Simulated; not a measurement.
# Surface energy of unrelaxed Mo(111) from slab energies against thickness

## What is wanted

The surface energy $\gamma$ of molybdenum's (111) face enters estimates of the cost of cleavage and of whether a flat (111) surface will break up into facets. Slab calculations give total energies, from which the bulk part must be removed. This memo does so with a straight line through five slabs, compares the incremental method, and tests the line on a 13-layer slab kept out of the fit.

| quantity | symbol | value | unit | origin |
| --- | --- | --- | --- | --- |
| area of the surface cell (one atom a layer) | $A$ | 17.19 | Å² | from the cell |
| layers of the withheld slab | $N^*$ | 13 | – | setting of the series |
| reference energy a layer, taken off N times to keep the numbers short | $e_{\rm ref}$ | −4956.01 | eV | chosen round value near the bulk energy an atom |
| ΔE at 8 layers (from the table) | $\Delta E_{8}$ | 7077.7 | meV | computed [1] |
| ΔE at 10 layers (from the table) | $\Delta E_{10}$ | 7142.5 | meV | computed [1] |

[1] Computed: unnamed code, plane-wave DFT, PBE, built-in PAW.

Constants: $e$ = 1.6022×10⁻¹⁹ C.

The slab energies are computed with plane-wave density-functional theory and the PBE functional. The atoms stay on bulk sites, at a lattice constant set by hand.

## The model and its reach

If the middle of a slab is bulk-like, inserting one more layer there adds the bulk energy $e_b$ and leaves the faces unchanged: $E(N+1)-E(N)=e_b$. Summing these increments gives a constant plus $Ne_b$. The constant is the excess energy of two equal faces, so

$$E(N)=2\gamma A+Ne_b .$$

Subtracting $Ne_{\rm ref}$ gives

$$\Delta E(N)=2\gamma A+N(e_b-e_{\rm ref}).$$

The choice of $e_{\rm ref}$ changes only the slope. If $e_b$ came instead from a separate bulk run and were too high by $\delta$, the surface energy would be shifted by $-N\delta/2A$, a drift that grows with thickness. Taking the slope from the slabs avoids this.

The assumption of a bulk-like middle is strained here, because (111) layers of a bcc crystal lie only about 0.9 Å apart. The nearest-neighbour vectors are of the type $\tfrac{a_0}{2}(\pm1,\pm1,\pm1)$, with $a_0$ the lattice constant. Projected on [111], they join each atom to three neighbours one layer above, one neighbour three layers above, and the same below. The outer three layers on each side therefore lack neighbours, and no atom has all eight until the slab has seven layers.

The number of nearest-neighbour bonds per surface cell is nevertheless $3(N-1)+(N-3)=4N-6$ for $N\ge3$, which is already linear. The slabs of 4, 5 and 6 layers can thus follow the line as far as the energy is a sum over such bonds, but interaction between their faces is not excluded.

## Fitting the line

With $X_i=N_i$ and $Y_i=\Delta E_i$, minimise $\sum_i(Y_i-a-bX_i)^2$, where $a=2\gamma A$. Setting the derivative with respect to $a$ to zero gives $a=\bar Y-b\bar X$. Inserting this, with $u_i=X_i-\bar X$ and $w_i=Y_i-\bar Y$, leaves $\sum_i(w_i-bu_i)^2$, whose derivative with respect to $b$ vanishes at

$$b=\frac{\sum_i u_iw_i}{\sum_i u_i^2}=\frac{S_{xy}}{S_{xx}} .$$

Slab energies less N e_ref; u = N less its mean, w = ΔE less its mean; the sums of the last two columns are S_xx and S_xy (computed: unnamed code, plane-wave DFT, PBE, built-in PAW):

| row | N | ΔE (meV) | u | w | u² | u·w |
| --- | --- | --- | --- | --- | --- | --- |
| 1 | 4 | 7155.0 | −2.6 | 0.96 | 6.760 | −2.50 |
| 2 | 5 | 7238.0 | −1.6 | 83.96 | 2.560 | −134.34 |
| 3 | 6 | 7157.0 | −0.6 | 2.96 | 0.360 | −1.78 |
| 4 | 8 | 7077.7 | 1.4 | −76.34 | 1.960 | −106.88 |
| 5 | 10 | 7142.5 | 3.4 | −11.54 | 11.560 | −39.24 |
| sum | 33 | 35770.2 |  |  | 23.200 | −284.74 |
| mean | 6.6 | 7154.04 |  |  |  |  |

$$b=\frac{-284.74}{23.200}=-12.27\ \text{meV a layer}$$

$$2\gamma A=7154.04-(-12.27)\times6.6=7235.02\ \text{meV}$$

Half of this is the cost of one face per surface cell:

$$\gamma A=\frac{7235.02\times10^{-3}}{2}=3.62\ \text{eV}.$$

Dividing by the area and converting eV to J and Å² to m²,

$$\gamma=\frac{7235.02\times10^{-3}}{2\times17.19}\times(1.6022\times10^{-19})\times10^{20}=3.37\ \text{J/m}^2 .$$

## Scatter and standard error

Residuals of the line, ΔE less (intercept + slope × N) (arithmetic):

| N | ΔE | line | residual |
| --- | --- | --- | --- |
| 4 | 7155.0 | 7185.94 | −30.94 |
| 5 | 7238.0 | 7173.67 | 64.33 |
| 6 | 7157.0 | 7161.40 | −4.40 |
| 8 | 7077.7 | 7136.86 | −59.16 |
| 10 | 7142.5 | 7112.32 | 30.18 |

Squaring the five residuals, adding them, dividing by $n-2=3$ and taking the root gives $s=56$ meV.

If the residuals act as independent noise, $\bar Y$ has variance $s^2/n$. Since $b=\sum_i u_iY_i/S_{xx}$, its variance is $s^2/S_{xx}$. The two are uncorrelated because $\sum_i u_i=0$, so $a=\bar Y-b\bar X$ has

$$\sigma_a=s\sqrt{\frac1n+\frac{\bar X^2}{S_{xx}}}=56\sqrt{\frac15+\frac{6.6^2}{23.200}}=80.72\ \text{meV}.$$

$$\sigma_\gamma=\frac{80.72\times10^{-3}}{2\times17.19}\times(1.6022\times10^{-19})\times10^{20}=0.038\ \text{J/m}^2$$

Standing electron waves across the film could cause such scatter, as could incomplete sampling of the Brillouin zone. The residuals do not decide between them. Any least-squares line forces at least two sign changes, and these residuals show three.

Further members of the series, neither fitted nor withheld (too thin for a bulk-like middle) (computed: unnamed code, plane-wave DFT, PBE, built-in PAW):

| N | ΔE (meV) | ΔE less the line (meV) |
| --- | --- | --- |
| 3 | 7632.9 | 434.6 |

The three-layer slab was left out as too thin. Its excess over the line is far larger than $s$, although the bond count is still linear there, so the energy of so thin a slab is not a sum of nearest-neighbour bonds.

## The incremental method

The two thickest fitted slabs alone give

$$b_{\rm inc}=\frac{7142.5-7077.7}{10-8}=32.40\ \text{meV a layer},$$

$$\gamma_{\rm inc}=\frac{(7142.5-10\times32.40)\times10^{-3}}{2\times17.19}\times(1.6022\times10^{-19})\times10^{20}=3.18\ \text{J/m}^2 .$$

For slabs one layer apart, an error in their energy difference enters the intercept multiplied by $N$. Here the gap is two layers, so the factor is $N/2=5$. Written out, the intercept is $5\Delta E_8-4\Delta E_{10}$. Independent scatter $s$ in each energy is amplified by $\sqrt{5^2+4^2}$, about 6.4, which makes the standard error of $\gamma_{\rm inc}$ roughly 0.2 J/m². The gap of 0.19 J/m² between the two methods is therefore what this scatter would produce.

## The withheld slab

$$\Delta E^*=7235.02+(-12.27)\times13=7075.5\ \text{meV}$$

The prediction carries the errors of $\bar Y$ and of $b$, the latter multiplied by the distance from the mean thickness, and the new slab's own scatter:

$$\sigma_{\rm pred}=56\sqrt{1+\frac15+\frac{(13-6.6)^2}{23.200}}=96\ \text{meV}.$$

| quantity | this estimate | held against | unit | estimate less reference |
| --- | --- | --- | --- | --- |
| ΔE of the slab of 13 layers | 7075.5 | 7004.3 (a) | meV | +71 |

(a) Full calculation of the withheld slab, by the program, plane-wave DFT, PBE, built-in PAW.

The line lies 71 meV above the full calculation, within the standard error of prediction, so the two agree. The incremental slope would have ΔE rise by about 0.1 eV from 10 to 13 layers, whereas in the full calculation it falls by roughly 0.14 eV. Since the reference is computed at the same level as the fitted slabs, this tests the extrapolation and not PBE.

## The answer and its doubt

The value to use for the unrelaxed face is 3.37 J/m². With only three degrees of freedom, a 95% interval is about three standard errors wide on each side, or roughly 0.1 J/m².

Two larger errors lie outside that interval. Relaxation would lower $\gamma$, perhaps by some ten per cent on a face as open as this one. PBE tends to understate the surface energies of metals, by a similar rough amount. The two corrections have opposite signs, but their cancellation should not be relied on.

A better value needs relaxed outer layers and several more slabs of seven layers or more. Repeating two of them with a denser k mesh would show how much of the scatter comes from the sampling of the Brillouin zone.

## Using the number

For ideal cleavage, the energy needed per unit area of crack is $2\gamma$, so a relative error in $\gamma$ carries over unchanged. The unrelaxed value suits a rigid separation of the two halves. An error of ten per cent is tolerable in a lower bound on fracture energy, because plastic work in a real metal usually adds much more.

Faceting is less forgiving. Facets tilted by $\theta$ cover a flat area $A$ with an area $A/\cos\theta$, so, neglecting edges, they pay when $\gamma_{\rm facet}/\cos\theta<\gamma$. For {110} facets on (111), $\cos\theta$ is about 0.82. Until relaxed values for both faces are available, a difference between the two sides of less than a few tenths of a J/m² should be treated as undecided.

Measured cost of this study's runs, whether or not they are used above (SCF, PBE, Mo, k-mesh 11×11×1, cutoff 420 eV), all on 2 threads of Arm Neoverse N1, shared host:

| atoms | wall time |
| --- | --- |
| 1 | 8.2 s |
| 2 | 13 s |
| 3 | 21 s |
| 4 | 30 s |
| 5 | 42 s |
| 6 | 55 s |
| 8 | 84 s |
| 10 | 2 min |
| 13 | 3.3 min |
